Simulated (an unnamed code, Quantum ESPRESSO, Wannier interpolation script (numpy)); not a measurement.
# Turning the moments of 1 ML V on Os(0001), fcc site, 1 substrate layers

Aim: see how the Hall vector of 1 ML V on Os(0001), fcc site, 1 substrate layers follows the direction of the moments.

Main program and level: unnamed code; PBE, plane waves, spinors with spin–orbit coupling; Wannier interpolation.

## Step 1: The structure

The cell holds 2 atoms: 1 Os and 1 V. Cell: a = 2.734 Å, b = 2.734 Å, c = 16.199 Å, α = 90.0°, β = 90.0°, γ = 120.0°. pseudomorphic film on a typed substrate lattice, hard-sphere layer spacings, unrelaxed, 14 A of vacuum. Vacuum lies along c.

 

## Step 2: The state with spin–orbit coupling, the unnamed code

Anomalous and spin Hall currents need spin–orbit coupling here, so the states are spinors from the start. The run fixes the density and the energy scale for the windows of the Wannier step. With the coupling on, the direction of the moments lowers the symmetry and decides which components may be finite. A path through the zone is solved too, as a test for the model.

Starting order: parallel moments, majority spin along (0.00, 0.00, 1.00).

Contents of input.yaml:

```yaml
crystal:
  lattice:
    - [2.7341, 0.0, 0.0]
    - [-1.36705, 2.3678, 0.0]
    - [0.0, 0.0, 16.199171]
  atoms:
    - { symbol: Os, position: [0.0, 0.0, 0.432121], spin: 1.0, spin_axis: [0.0, 0.0, 1.0] }
    - { symbol: V, position: [0.666667, 0.333333, 0.567879], spin: 1.5, spin_axis: [0.0, 0.0, 1.0] }
kpoints:
  mp_grid: { grid: [9, 9, 1] }
  band_path:
    path:
      - [0.0, 0.0, 0.0]
      - [0.5000000045, -6.0e-09, 0.0]
      - [0.3333333363, 0.3333333244, 0.0]
      - [0.0, 0.0, 0.0]
    npoints: 15
scf:
  occupations: { method: fermi_dirac, width: 0.05 }
  n_extra_bands: 25
  max_iter: 120
hamiltonian:
  xc: pbe
  pseudopotentials: { kind: nc_fr }
magnetization:
  noncollinear: true
  spin_orbit: true
basis:
  ecutwfc: 910.0
output:
  write_bands: true
  eigenvalues: true
checkpoint:
  write: ck
```

On the command line:

```console
> dft run input.yaml --threads 2 --pin off --max-ram 6144MiB --backend cpu --events-out ev --progress --plain --runs-dir out
```

Numbers of over 12 decimals in the logs are rounded to 6 here.

The program printed:

```text
[...]
k-point 0: bands = [... 25 lower, 0.9081, 1.2774, 1.8665, 1.8796, 2.2870, 2.5755, 2.6280, 2.8286, ... 21 higher]
  k-point 1: bands = [... 25 lower, 1.0694, 1.1920, 1.6202, 1.6999, 2.0410, 2.1300, 2.6284, 2.7620, ... 21 higher]
  k-point 2: bands = [... 25 lower, 1.4012, 1.4945, 1.8962, 2.0665, 2.1609, 2.3905, 2.6513, 2.7059, ... 21 higher]
  k-point 18: bands = [... 25 lower, 0.4924, 1.3637, 1.4029, 2.6114, 2.6179, 3.0212, 3.6535, 3.7761, ... 21 higher]
[key lines of the parts left out:]
SCF converged after 26 iterations
Magnetization: |M| = 1.4974 μB,  M = (+0.0000, +0.0000, +1.4974) μB
Free energy (F): -4764.644753 eV
Fermi energy:    2.304358 eV
```

Elapsed: 2 min, on 2 threads of Arm Neoverse V2, shared host; peak memory 1.1 GiB; 4 min of CPU time.

Read from the output:

| Item | Value |
| --- | --- |
| Fermi energy | 2.304 eV |
| magnetization | 1.497 μB |

The run ends ferromagnetic; some typed moments changed sign, turned or fell under 0.15 μB.

The cutoff lies under the one recommended for these potentials, to save time; total energies need not be converged at it.

## Step 3: Overlaps and projections

The dense sums are done on a tight-binding model made from this coarse mesh. The frozen window covers the Fermi energy, where the model has to be best; the outer window reaches high to give the trial orbitals states to project on.

Trial orbitals: Os 6s, Os 6p, Os 5d, V 4s, V 4p and V 3d (36 spinor functions). The windows are counted from the Fermi energy of the run before: outer to 38.0 eV above it, frozen to 3.0 eV.

input.yaml, the sections that differ from step 2:

```yaml
kpoints:
  mp_grid: { grid: [9, 9, 1] }
checkpoint:
  read: ck
  post_process_only: true
output:
  wannier:
    kmesh: [6, 6, 1]
    projections:
      - { species: Os, l: s, shell: 6 }
      - { species: Os, l: p, shell: 6 }
      - { species: Os, l: d, shell: 5 }
      - { species: V, l: s, shell: 4 }
      - { species: V, l: p, shell: 4 }
      - { species: V, l: d, shell: 3 }
    seedname: w
    disentanglement: { window: [-5.64, 40.3], frozen_window: [-5.64, 5.3] }
# crystal, scf, hamiltonian, magnetization, basis: as in step 2
```

The program printed:

```text
[...]
Os: the file doesn't list 6p, so it is added from the neutral free atom
V: the file doesn't list 4p, so it is added from the neutral free atom
[...]
Crystal: 2 atoms, lattice volume = 104.870 Å³
Basis set: ecut = 910 eV, 6571 PW (Γ)
Bands: 54, of which v1, the nominal top of the filled ones, is band 29 counted from 1 (28 counted from 0)
Symmetry: 3 space group operations + 3 with time reversal
[...]
--- Band table (eV; the first three rows and the last of 19) ---
  k-point 0: bands = [... 25 lower, 0.9081, 1.2774, 1.8665, 1.8796, 2.2870, 2.5755, 2.6280, 2.8286, ... 21 higher]
  k-point 1: bands = [... 25 lower, 1.0694, 1.1920, 1.6202, 1.6999, 2.0410, 2.1300, 2.6284, 2.7620, ... 21 higher]
  k-point 2: bands = [... 25 lower, 1.4012, 1.4945, 1.8962, 2.0665, 2.1609, 2.3905, 2.6513, 2.7059, ... 21 higher]
  k-point 18: bands = [... 25 lower, 0.4924, 1.3637, 1.4029, 2.6114, 2.6179, 3.0212, 3.6535, 3.7761, ... 21 higher]
[key lines of the parts left out:]
Magnetization: |M| = 1.4974 μB,  M = (+0.0000, +0.0000, +1.4974) μB
Free energy (F): -4764.644753 eV
Fermi energy:    2.304358 eV
```

Wall time 7 min (2 threads); peak memory 2.5 GiB; 14 min of CPU time.

The run wrote the overlaps, projections and energies for the next step.

## Step 4: Sums over the zone

The Berry curvature peaks sharply where spin–orbit coupling splits states near the Fermi energy, so the sum is repeated on finer meshes, and a temperature smooths the occupation step.

A script picks the subspace from the projections, lowers the spread by a short descent, and takes spin and orbital operators from the orthonormalised projections. Pairs of states closer than 0.02 eV are damped in the spin and orbital sums (the key broadening serves the optics alone). Meshes are rounded to multiples of the Wannier mesh, and the results are averaged over the point group, which imposes its zeros and equalities. The tops of the windows are set anew from the energies on the Wannier mesh. The key l_leaves_out drops the listed p shells from the orbital operator. The cell holds 16.2 Å along the normal, vacuum included. Logs give S/cm of that cell; tables and results give the sheet's conductance, and components with a current or field along the normal have no meaning. The axis is that of the majority spin, which the programs print as a positive magnetization.

Contents of berry.in:

```
seed = w
model = projections
fermi_energy = 2.30436
temperature = 300
threads = 2
electrons = 13
moments = -0.000 0.000 -0.051  0.000 0.000 1.139
meshes = 54 54 1  108 108 1  168 168 1
reduce_mesh = true
outer_window = -5.64 40.20
frozen_window = -5.64 5.30
subspace_iterations = 15
spread_steps = 150
start = atomic
l_leaves_out = 2 5  # p shells of the metals
broadening = 0.1
plane = -0.5 -0.5 -0.0  1 0 0  0 1 0
plane_points = 61
node_window = 0.2
node_mesh = 14
tight_binding_limit = true
bands_file = bands.tsv
path = 0 0 0  0.5 -6e-09 0  0.33333334 0.33333332 0  0 0 0
check_window = 1.5
```

On the command line:

```console
> python berry.py berry.in
```

The program printed:

```text
Wannier interpolation of Berry-phase quantities

 bands 165, functions 36, k-points 36 (6 6 1), neighbours 8
 states in the outer window: 122 to 148; frozen: 19 to 26
 subspace: Omega_I = 31.7919 A^2 after 15 iterations; least singular value of the projections 5.93e-02; spread descent 150 steps; share on the trial orbitals 0.9621
 total spread 40.8679 A^2
   n      centre (A)                     spread (A^2)
   1   -0.0075   -0.0286    7.1153     0.9437
   2   -0.0012   -0.0246    7.0928     0.9363
   3   -0.1650   -0.3930    6.1293     1.3292
   4   -0.1509   -0.4534    6.1977     1.3478
   5    0.4588    0.0404    6.4929     1.2964
   6    0.4464    0.0436    6.4917     1.3110
[...]
sums are averaged over 6 operations of the point group (3 with time reversal)
 Fermi level of the model for 13 electrons at 300 K: 2.3019 eV (-2 meV from the typed one)

 bands on the path within 1.5 eV of the Fermi level: miss against the run's own, r.m.s. 5.6 meV, largest 33 meV (844 levels)
 model ready after 15 s

 anomalous Hall conductivity at the Fermi level (S/cm)
   mesh            T = 0: yz          zx          xy    |  T: yz          zx          xy       seconds   points summed
   54   54    1          0.0         0.0       147.7  |         0.0         0.0       125.4       3.5      2916
  108  108    1          0.0         0.0       132.1  |         0.0         0.0       112.3       2.7      2304
  168  168    1          0.0         0.0       138.4  |         0.0         0.0       114.0       6.0      5220
 mesh 54 54 1: spin Hall z:xy x:yz y:zx     -89.9       7.6      27.0; orbital    1970.7    -150.3     400.2; Nernst   0.000   0.000   0.421
 mesh 108 108 1: spin Hall z:xy x:yz y:zx     -91.5       7.4      29.1; orbital    1964.3    -150.0     405.8; Nernst   0.000   0.000   0.609
 mesh 168 168 1: spin Hall z:xy x:yz y:zx     -91.5       7.4      29.2; orbital    1964.8    -150.1     405.6; Nernst   0.000   0.000   0.584
 without the off-diagonal position elements, mesh 108 108 1, at T:         0.0         0.0       116.5
 largest part removed by the averaging on the shifted mesh 54 54 1 (noise of model and mesh): ahc 0, shc 10, ohc 17

 at the Fermi level, T = 300 K: states below 13.000, density of states 2.004 /eV a cell
 anomalous Nernst conductivity yz zx xy (A/(m K)):     0.000     0.000     0.584
 plasma energies xx yy zz (eV):    3.002    3.002    0.000
 spin moment of the model (muB):    0.000    0.000    1.515
 orbital moment about the atoms (muB):   0.0000   0.0000  -0.0413
 spin Hall conductivity ((hbar/e) S/cm); rows current, columns field
   x        10.4        0.0        0.0
             0.0      -10.4        7.4
             0.0      -29.2        0.0
   y         0.0      -10.4       -7.4
           -10.4        0.0        0.0
            29.2        0.0        0.0
   z         0.0      -91.5        0.0
            91.5        0.0        0.0
             0.0        0.0        0.0
 orbital (atom-centred) Hall conductivity ((hbar/e) S/cm); rows current, columns field
   x        69.2        0.0        0.0
             0.0      -69.2     -150.1
             0.0     -405.6        0.0
   y         0.0      -69.2      150.1
           -69.2        0.0        0.0
           405.6        0.0        0.0
   z         0.0     1964.8        0.0
         -1964.8        0.0        0.0
             0.0        0.0        0.0
 Berry curvature dipole D_ab:   0.0000   0.0021   0.0000  -0.0021   0.0000   0.0000   0.0000   0.0000   0.0000

[...]
curvature map on 61 x 61 points: largest |Omega| x y z (A^2)       13.3       15.2      106.6

 touching points of neighbouring bands within 0.2 eV: 0 found (1 s; the search isn't exhaustive)
    k (fractional)              lower band  E-EF (eV)  Chern number

 done after 32 s
```

Elapsed: 32 s, on 2 threads; peak memory 0.62 GiB; 47 s of CPU time.

The model follows the run's bands within 1.5 eV of the Fermi energy to 5.6 meV r.m.s. and 33 meV at worst, inside the 50 and 400 meV that were set as limits.

On the meshes from coarse to fine the Hall conductance at 300 K reads 0.524, 0.470 and 0.477 e²/h. The last step changes it by about 1 %.

On the meshes from coarse to fine the spin Hall component z:xy at 300 K reads -0.376, -0.383 and -0.383 (hbar/e) e²/h. The last step changes it by under 1 %, so at the Fermi energy the sum has settled for this model.

T = 300 K, mesh [168, 168, 1]. The anomalous Hall conductivity, xy by shift of the Fermi energy, zero at the neutral filling:

| shift of the Fermi energy (eV) | anomalous Hall conductivity, xy (e²/h) |
| --- | --- |
| -1.50 | 0.876 |
| -1.40 | 0.704 |
| -1.30 | 0.498 |
| -1.20 | -0.331 |
| -1.10 | -2.23 |
| -1.00 | -2.51 |
| -0.90 | -1.90 |
| -0.80 | -0.831 |
| -0.65 | -2.04 |
| -0.55 | -1.49 |
| -0.45 | -0.951 |
| -0.35 | 3.63 |
| -0.25 | 3.74 |
| -0.15 | 3.25 |
| -0.05 | 0.645 |
| 0.00 | 0.477 |
| 0.05 | 0.305 |
| 0.15 | -0.996 |
| 0.25 | -1.97 |
| 0.35 | -2.45 |
| 0.45 | -1.74 |
| 0.55 | -1.01 |
| 0.65 | -0.64 |
| 0.80 | -0.69 |
| 0.90 | -1.62 |
| 1.00 | -1.93 |
| 1.10 | -1.23 |
| 1.20 | -0.805 |
| 1.30 | -0.554 |
| 1.40 | -0.427 |
| 1.50 | -1.37 |

T = 300 K, mesh [168, 168, 1]. Table of spin Hall conductivity, z:xy by shift of the Fermi energy, zero at the neutral filling:

| shift of the Fermi energy (eV) | spin Hall conductivity, z:xy ((hbar/e) e²/h) |
| --- | --- |
| -1.50 | -0.662 |
| -1.40 | -0.575 |
| -1.30 | -0.287 |
| -1.20 | 0.385 |
| -1.10 | 0.687 |
| -1.00 | 0.202 |
| -0.90 | 0.613 |
| -0.80 | -0.005 |
| -0.65 | -0.435 |
| -0.55 | 0.585 |
| -0.45 | 0.469 |
| -0.35 | -0.051 |
| -0.25 | -1.11 |
| -0.15 | -0.544 |
| -0.05 | -0.453 |
| 0.00 | -0.383 |
| 0.05 | -0.125 |
| 0.15 | 0.084 |
| 0.25 | 0.413 |
| 0.35 | 0.665 |
| 0.45 | 0.345 |
| 0.55 | -0.121 |
| 0.65 | -0.146 |
| 0.80 | 0.142 |
| 0.90 | 0.406 |
| 1.00 | 0.368 |
| 1.10 | 0.153 |
| 1.20 | 0.138 |
| 1.30 | 0.159 |
| 1.40 | 0.23 |
| 1.50 | 0.818 |

## Step 5: Self-consistent run, the unnamed code

The moments are set along another axis, and the chain is run anew.

Starting order: parallel moments, majority spin along (1.00, 0.00, 0.00).

input.yaml, the sections that differ from step 3:

```yaml
crystal:
  lattice:
    - [2.7341, 0.0, 0.0]
    - [-1.36705, 2.3678, 0.0]
    - [0.0, 0.0, 16.199171]
  atoms:
    - { symbol: Os, position: [0.0, 0.0, 0.432121], spin: 1.0, spin_axis: [1.0, 0.0, 0.0] }
    - { symbol: V, position: [0.666667, 0.333333, 0.567879], spin: 1.5, spin_axis: [1.0, 0.0, 0.0] }
kpoints:
  mp_grid: { grid: [9, 9, 1] }
  band_path:
    path:
      - [0.0, 0.0, 0.0]
      - [0.5000000045, -6.0e-09, 0.0]
      - [0.3333333363, 0.3333333244, 0.0]
      - [0.0, 0.0, 0.0]
    npoints: 15
output:
  write_bands: true
  eigenvalues: true
checkpoint:
  write: ck
# scf, hamiltonian, magnetization, basis: as in step 3
```

On the command line:

```console
> dft run input.yaml --threads 2 --pin off --max-ram 6144MiB --backend cpu --events-out ev --progress --plain --runs-dir out
```

The program printed:

```text
[...]
Crystal: 2 atoms, lattice volume = 104.870 Å³
Basis set: ecut = 910 eV, 6571 PW (Γ)
Bands: 54, of which v1, the nominal top of the filled ones, is band 29 counted from 1 (28 counted from 0)
Symmetry: 2 space group operations
[...]
k-points: 45 of 81
Projection manifold: j_resolved (fully-relativistic pseudo-atomic orbitals)
[...]
k-point 0: bands = [... 25 lower, 0.9115, 1.2791, 1.8745, 1.8765, 2.2817, 2.5810, 2.7135, 2.7145, ... 21 higher]
  k-point 1: bands = [... 25 lower, 1.0812, 1.1606, 1.6643, 1.7722, 2.0544, 2.1520, 2.6291, 2.7555, ... 21 higher]
  k-point 2: bands = [... 25 lower, 1.4802, 1.4889, 1.9847, 2.0448, 2.1923, 2.2760, 2.6656, 2.7592, ... 21 higher]
  k-point 44: bands = [... 25 lower, 1.3898, 1.5575, 1.8387, 2.0330, 2.8016, 3.2348, 3.5967, 4.0420, ... 21 higher]
[key lines of the parts left out:]
SCF converged after 26 iterations
Magnetization: |M| = 1.4987 μB,  M = (+1.4987, -0.0000, -0.0000) μB
Free energy (F): -4764.645362 eV
Fermi energy:    2.303489 eV
```

Elapsed: 3.8 min, on 2 threads; peak memory 1.4 GiB.

Numbers from this step:

* Fermi energy: 2.303 eV
* magnetization: 1.499 μB

The run ends ferromagnetic; some typed moments changed sign, turned or fell under 0.15 μB.

(Continued in part 2 of 2.)

[Logs and program files are shortened in this print: banners, set-up blocks, solver, clock and traceback lines can be left out without a mark of their own.]

[Logs are printed without paths, hosts, clocks, repeated set-up lines and the standing remarks that a program may print on its own settings, such as how far it seeks lower states.]

[Hosts, paths, dates, database ids (printed as entryN), source tags and the programs' standing remarks are cut or masked in the printed files.]

[Where a cell is said to come from a database of computed structures, the database is the Materials Project.]

[Lattice constants of own cells that a recipe calls measured were typed without a cited source.]

[This study's Quantum ESPRESSO runs used version 7.5.]
